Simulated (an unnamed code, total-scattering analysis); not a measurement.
**MgCl2: neutron weights and totals by hand**

A simulated model of MgCl2 at 1050 K, fixed volume, from ab initio molecular dynamics with the unnamed code (PBE-D3(BJ), plane waves, PAW default files, Langevin thermostat, no spin, fixed volume), at a lowered cutoff of 330 eV. The average runs over 0.93 ps of 72 atoms, so shells between rare elements are rough. Mean temperature 1030 K, largest m.s.d. 1.63 Å², energy drift -7 meV an atom (last third less first, no steady trend), Langevin friction 10 ps⁻¹; the first quarter of the run is discarded. Preparation: a classical melt of SiO2 with the elements renamed and the cell rescaled, then 0.3 ps at 1560 K with a cheaper basis and a friction of 10 ps⁻¹ (mean temperature of the first stage 1895 K), too short to forget the start in full. So short a stretch relaxes bonds and nearest shells but still remembers its start. It is a liquid as far as so short a run tells. Atom fractions Mg 0.3333, Cl 0.6667; masses Mg 24.305, Cl 35.450 u; density 1.6700 g/cm³; coherent lengths Mg 5.375, Cl 9.5792 fm. Faber–Ziman partials at a few Q:

| Q (Å⁻¹) | S Cl–Cl | S Mg–Cl | S Mg–Mg |
| --- | --- | --- | --- |
| 2.00 | 2.566 | -0.990 | 2.227 |
| 2.70 | 0.554 | 1.279 | 0.525 |
| 3.60 | 1.217 | 1.421 | 1.275 |

The pair function g(MgCl), r in Å, every 0.06 Å up to its first minimum: 2.01 0.01, 2.07 0.10, 2.13 0.95, 2.19 2.52, 2.25 4.93, 2.31 6.44, 2.37 6.72, 2.43 6.42, 2.49 4.92, 2.55 3.68, 2.61 2.44, 2.67 1.64, 2.73 1.31, 2.79 0.89, 2.85 0.64, 2.91 0.43, 2.97 0.36, 3.03 0.32, 3.09 0.30, 3.15 0.37, 3.21 0.28, 3.27 0.24, 3.33 0.26, 3.39 0.22.

**Tasks.** (a) The number density. (b) The neutron weights. (c) The neutron S(Q) at the listed Q. (d) The Bhatia–Thornton terms S_NN and S_CC there. (e) The number of Cl around Mg.

(a) The mean mass is 0.3333×24.305 + 0.6667×35.450 = 31.735 u, so ρ₀ = 1.6700/(31.735 × 1.66054) = 0.03169 Å⁻³.

(b) ⟨b⟩ = 0.3333×5.375 + 0.6667×9.5792 = 8.178 fm. The weight of a pair is ci cj bi bj (2 − δij)/⟨b⟩²: Cl–Cl 0.610, Mg–Cl 0.342, Mg–Mg 0.048; they sum to 1.000.

(c) S = 1 + Σ w (Sij − 1). At 2.00 Å⁻¹: 1 + 0.955 − 0.681 + 0.059 = 1.333; Cl–Cl pushes up most; Mg–Cl pulls down most. At 2.70 Å⁻¹: 1 − 0.272 + 0.095 − 0.023 = 0.800; Mg–Cl pushes up most; Cl–Cl pulls down most. At 3.60 Å⁻¹: 1 + 0.132 + 0.144 + 0.013 = 1.289; Mg–Cl pushes up most.

(d) S_NN = c₁²S₁₁ + c₂²S₂₂ + 2c₁c₂S₁₂ and S_CC = c₁c₂[1 + c₁c₂(S₁₁ + S₂₂ − 2S₁₂)], with 1 = Mg: 2.00 Å⁻¹: S_NN = 0.95, S_CC/(c₁c₂) = 2.51; 2.70 Å⁻¹: S_NN = 0.87, S_CC/(c₁c₂) = 0.67; 3.60 Å⁻¹: S_NN = 1.31, S_CC/(c₁c₂) = 0.92. A random mixture has S_CC/(c₁c₂) = 1; a value well above it means concentration waves of period 2π/Q: alternation near the main peak or below it, clustering toward Q = 0.

(e) n = 4πρ₀ c(Cl) Σ r² g Δr. The sum Σ r² g over the listed points is 283.6 Å², so n = 4π × 0.03169 × 0.6667 × 283.6 × 0.06 = 4.52; counting pairs in the frames up to 3.42 Å gives 4.52. By balance, each Cl has n c(Mg)/c(Cl) = 2.26 Mg.

Measured cost of this study's runs, whether or not they are used above (unnamed code, PBE-D3(BJ), MgCl2, 72 atoms, k-mesh 1×1×1), all on 4 threads of Arm Neoverse V2, shared host:

| run | cutoff | wall time |
| --- | --- | --- |
| dynamics stopped short of 137 steps | 320 eV | 16 min |
| dynamics stopped short of 534 steps | 330 eV | 67 min |
